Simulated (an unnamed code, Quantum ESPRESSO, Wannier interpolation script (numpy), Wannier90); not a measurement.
# Berry curvature and Hall response of 1T MoBr2 monolayer, part 2 of 2

Wanted: a Wannier model of 1T MoBr2 monolayer with spin–orbit coupling, checked against the run, and its Hall response.

Quantum ESPRESSO and Wannier90; PBE, plane waves, spinors with spin–orbit coupling; Wannier interpolation.

So far. Step 4 (Self-consistent run): The run ends ferromagnetic, in the typed pattern.

**11. Sums over the zone**

Now the model is summed over the zone. Several meshes show the convergence; the finer ones use the symmetry of the state to skip equivalent points.

A script takes Wannier90's subspace and gauge as they are, with no iterations of its own, and reads the exact spin matrices. Pairs of states closer than 0.02 eV are damped in the spin and orbital sums (the key broadening serves the optics alone). Meshes are rounded to multiples of the Wannier mesh, and the results are averaged over the point group, which imposes its zeros and equalities. The cell holds 16.2 Å along the normal, vacuum included. Logs give S/cm of that cell; tables and results give the sheet's conductance, and components with a current or field along the normal have no meaning. The axis is that of the majority spin, which the programs print as a positive magnetization.

berry.in

```
seed = w
model = wannier90
reduce_mesh = true
fermi_energy = 1.26688
temperature = 100
threads = 4
electrons = 20
moments = -0.000 -0.000 1.537  0.000 -0.000 0.016  0.000 -0.000 0.016
meshes = 52 52 1  108 108 1  164 164 1
outer_window = -16.41 18.63
frozen_window = -16.41 3.41
broadening = 0.1
plane = -0.5 -0.5 -0.0  1 0 0  0 1 0
plane_points = 61
node_window = 0.2
node_mesh = 14
```

The run is started by

```sh
python berry.py berry.in
```

The job ended after 4.6 s (4 threads of Arm Neoverse V2, shared host; peak memory 0.16 GiB).

The model follows the run's bands within 1.5 eV of the Fermi energy to 17 meV r.m.s. and 76 meV at worst, inside the 50 and 400 meV that were set as limits.

On the meshes from coarse to fine the Hall conductance at 100 K reads 0.299, 0.306 and 0.302 e²/h. The last step changes it by about 1 %, so at the Fermi energy the sum has settled for this model.

On the meshes from coarse to fine the spin Hall component z:xy at 100 K reads 0.123, 0.126 and 0.124 (hbar/e) e²/h. The value is small, and the last step changes it by about 0.002.

T = 100 K, mesh [164, 164, 1]. Anomalous Hall conductivity, xy against shift of the Fermi energy, zero at the neutral filling:

shift of the Fermi energy (eV), anomalous Hall conductivity, xy (e²/h) and a bar from the least value:
```
    -1.50      -0.70 ########
    -1.40      -0.24 #############
    -1.35      -0.02 ###############
    -1.25       0.08 #################
    -1.20       0.07 #################
    -1.10      -0.02 ################
    -1.00      -0.02 ################
    -0.95       0.01 ################
    -0.85       0.12 #################
    -0.75       0.56 ######################
    -0.70       0.55 ######################
    -0.60       0.55 ######################
    -0.55       0.89 ##########################
    -0.45      -0.05 ###############
    -0.35      -0.01 ################
    -0.30      -0.12 ##############
    -0.20       0.14 #################
    -0.10       1.26 ##############################
    -0.05       0.69 ########################
     0.00       0.30 ###################
     0.05       0.12 #################
     0.10       0.01 ################
     0.20      -0.10 ###############
     0.30      -0.18 ##############
     0.35      -0.22 #############
     0.45      -0.23 #############
     0.55       0.02 ################
     0.60      -0.34 ############
     0.70      -0.58 #########
     0.75      -0.66 ########
     0.85      -1.08 ####
     0.95      -0.80 #######
     1.00      -0.51 ##########
     1.10      -1.39 
     1.20      -0.10 ###############
     1.25       0.03 ################
     1.35       0.43 #####################
     1.40       0.31 ###################
     1.50       0.46 #####################
```

Bands and moments of 0 K. The anomalous Nernst conductivity, xy by T:

| T (K) | anomalous Nernst conductivity, xy (nA/K) |
| --- | --- |
| 50 | 0.236 |
| 100 | 0.482 |
| 150 | 0.763 |
| 200 | 1.06 |
| 300 | 1.51 |
| 400 | 1.71 |
| 500 | 1.71 |

T = 100 K, mesh [164, 164, 1]. The spin Hall conductivity, z:xy by shift of the Fermi energy, zero at the neutral filling:

| shift of the Fermi energy (eV) | spin Hall conductivity, z:xy ((hbar/e) e²/h) |
| --- | --- |
| -1.50 | 0.276 |
| -1.40 | 0.115 |
| -1.30 | -0.033 |
| -1.20 | -0.039 |
| -1.10 | 0.003 |
| -1.00 | 0 |
| -0.90 | -0.037 |
| -0.80 | -0.124 |
| -0.65 | -0.634 |
| -0.55 | -0.53 |
| -0.45 | -0.121 |
| -0.35 | -0.005 |
| -0.25 | -0.082 |
| -0.15 | 0.253 |
| -0.05 | 0.299 |
| 0.00 | 0.124 |
| 0.05 | 0.038 |
| 0.15 | -0.042 |
| 0.25 | -0.085 |
| 0.35 | -0.12 |
| 0.45 | -0.131 |
| 0.55 | -0.028 |
| 0.65 | -0.509 |
| 0.80 | -0.531 |
| 0.90 | -0.985 |
| 1.00 | -0.266 |
| 1.10 | -0.083 |
| 1.20 | 0.143 |
| 1.30 | 0.114 |
| 1.40 | -0.171 |
| 1.50 | -0.086 |

The orbital current is built from atom-centred L of all projected shells; its size, and at times its sign, hang on that choice and on the model.

T = 100 K, mesh [164, 164, 1]. Table of orbital Hall conductivity, z:xy by shift of the Fermi energy, zero at the neutral filling:

| shift of the Fermi energy (eV) | orbital Hall conductivity, z:xy ((hbar/e) e²/h) |
| --- | --- |
| -1.50 | -0.764 |
| -1.35 | -2.02 |
| -1.20 | -2.82 |
| -1.05 | -2.90 |
| -0.95 | -2.50 |
| -0.80 | -1.76 |
| -0.65 | -1.87 |
| -0.50 | -0.999 |
| -0.35 | -0.336 |
| -0.20 | -0.743 |
| -0.05 | -1.80 |
| 0.00 | -2.24 |
| 0.05 | -2.39 |
| 0.20 | -2.37 |
| 0.35 | -2.28 |
| 0.50 | -2.48 |
| 0.65 | -1.72 |
| 0.80 | -0.562 |
| 0.95 | -0.673 |
| 1.05 | -0.763 |
| 1.20 | -0.435 |
| 1.35 | 0.752 |
| 1.50 | 0.086 |

Sign(Ω) log10(1 + |Ω|/Å²), Ω along z of the filled states over k along [1.0, 0.0, 0.0] and k along [0.0, 1.0, 0.0].

Values, 12 rows by 16 columns, each cell a mean:
```
 0.02  0.02  0.02 -0.05 -0.21 -0.01  0.02  0.02  0.02  0.02  0.02  0.01 -0.01  0.02  0.02  0.02
 0.02  0.02  0.02  0.01 -0.48 -0.50  0.02  0.02  0.02  0.02  0.02  0.03 -0.01  0.00  0.03  0.02
-0.04  0.00  0.02  0.01 -0.02 -0.23 -0.11  0.01  0.01  0.02  0.00 -0.04 -0.01 -0.01 -0.01  0.00
-0.11 -0.56 -0.42 -0.06 -0.01 -0.09  0.09 -0.02  0.00 -0.05 -0.52 -0.54 -0.05  0.02  0.03  0.01
 0.02 -0.02 -0.17 -0.21 -0.02  0.15  0.50  0.40  0.19  0.00 -0.23 -0.13  0.01  0.02  0.02  0.02
 0.02  0.02  0.02  0.00 -0.05  0.21  0.55  0.35  0.43  0.44 -0.08  0.00  0.01  0.02  0.02  0.02
 0.02  0.02  0.02  0.01  0.00 -0.08  0.44  0.43  0.35  0.55  0.21 -0.05  0.00  0.02  0.02  0.02
 0.02  0.02  0.02  0.01 -0.13 -0.23  0.00  0.19  0.40  0.50  0.15 -0.02 -0.21 -0.17 -0.02  0.02
 0.01  0.03  0.02 -0.05 -0.54 -0.52 -0.05  0.00 -0.02  0.09 -0.09 -0.01 -0.06 -0.42 -0.56 -0.11
 0.00 -0.01 -0.01 -0.01 -0.04  0.00  0.02  0.01  0.01 -0.11 -0.23 -0.02  0.01  0.02  0.00 -0.04
 0.02  0.03  0.00 -0.01  0.03  0.02  0.02  0.02  0.02  0.02 -0.50 -0.48  0.01  0.02  0.02  0.02
 0.02  0.02  0.02 -0.01  0.01  0.02  0.02  0.02  0.02  0.02 -0.01 -0.21 -0.05  0.02  0.02  0.02
```
Columns: k along [1.0, 0.0, 0.0] from -0.5 to 0.5; rows upwards: k along [0.0, 1.0, 0.0] from -0.5 to 0.5.

**12. Spin Hall conductivity by postw90**

postw90 gives one component by its own formula, as a check of size and sign.

w.win

```
(the same file with)
berry = true
berry_task = shc
shc_method = qiao
berry_kmesh = 48 48 1
shc_alpha = 1
shc_beta = 2
shc_gamma = 3
kubo_adpt_smr = false
kubo_smr_fixed_en_width = 0.1
fermi_energy_min = 0.2669
fermi_energy_max = 2.2669
fermi_energy_step = 0.1
```

The run is started by

```sh
OMP_NUM_THREADS=1 mpirun -n 4 postw90.x w > shc.out
```

T = 0 K, mesh [48, 48, 1]. Spin Hall conductivity, z:xy against shift of the Fermi energy, zero at the Fermi energy typed for the model:

| shift of the Fermi energy (eV) | spin Hall conductivity, z:xy ((hbar/e) e²/h) |
| --- | --- |
| -1.000 | 0.009 |
| -0.900 | -0.03 |
| -0.800 | -0.108 |
| -0.700 | -0.302 |
| -0.600 | -0.586 |
| -0.500 | -0.248 |
| -0.400 | -0.055 |
| -0.300 | -0.001 |
| -0.200 | 0.02 |
| -0.100 | 0.195 |
| 0.000 | 0.083 |
| 0.100 | 0.004 |
| 0.200 | -0.06 |
| 0.300 | -0.092 |
| 0.400 | -0.119 |
| 0.500 | -0.105 |
| 0.600 | -0.108 |
| 0.700 | -0.31 |
| 0.800 | -0.22 |
| 0.900 | -0.48 |
| 1.000 | -0.103 |

The scan is centred on the Fermi energy typed for the model. At zero temperature and on this coarse mesh it is a rough check: at zero shift it gives 0.083 against 0.124 from the script's dense sum.

**13. By hand**

The log gives 72.3 S/cm for a cell 16.16 Å high. A sheet's conductance is that value times the height: 72.3 S/cm × 16.16×10⁻⁸ cm = 1.169×10⁻⁵ S. One quantum is e²/h = 3.874×10⁻⁵ S, so the sheet carries 0.302 e²/h, whatever the vacuum.

**14. Results**

| Quantity | Value |
| --- | --- |
| state | ferromagnetic |
| anomalous Hall conductivity at 100 K, σ_xy | 0.302 e²/h |
| anomalous Nernst conductivity at 100 K, α_xy | 0.481 nA/K |
| spin Hall conductivity z:xy (spin:current,field) at 100 K | 0.124 (hbar/e) e²/h |
| Wannier functions | 28, miss along the path 17 meV r.m.s. near the Fermi energy |

**Reading.** At 100 K the intrinsic Hall conductivity of the sheet is 0.302 e²/h. The spin Hall conductivity z:xy is 0.124 (hbar/e) e²/h. A shift of the Fermi energy by ±0.1 eV moves the largest component between 0.015 and 1.26 e²/h, so doping, disorder or another functional can change it much. The curvature on the map reaches about 100 Å². In the results only the spin Hall component with the spin along the moments is given; where spin–orbit splittings are small, it also hangs on the damping of close pairs (0.02 eV here). Only the intrinsic part is computed; wherever there are carriers, scattering adds side-jump and skew parts of either sign. The typed magnetic state was kept; it was not shown to be the lowest, and a real sample may order otherwise. Without a Hubbard U, semilocal functionals describe the d shells of such compounds poorly.

[Logs and program files are shortened in this print: banners, set-up blocks, solver, clock and traceback lines can be left out without a mark of their own.]

[Logs are printed without paths, hosts, clocks, repeated set-up lines and the standing remarks that a program may print on its own settings, such as how far it seeks lower states.]

[Hosts, paths, dates, database ids (printed as entryN), source tags and the programs' standing remarks are cut or masked in the printed files.]

[Where a cell is said to come from a database of computed structures, the database is the Materials Project.]

[Lattice constants of own cells that a recipe calls measured were typed without a cited source.]

[This study's Quantum ESPRESSO runs used version 7.5.]
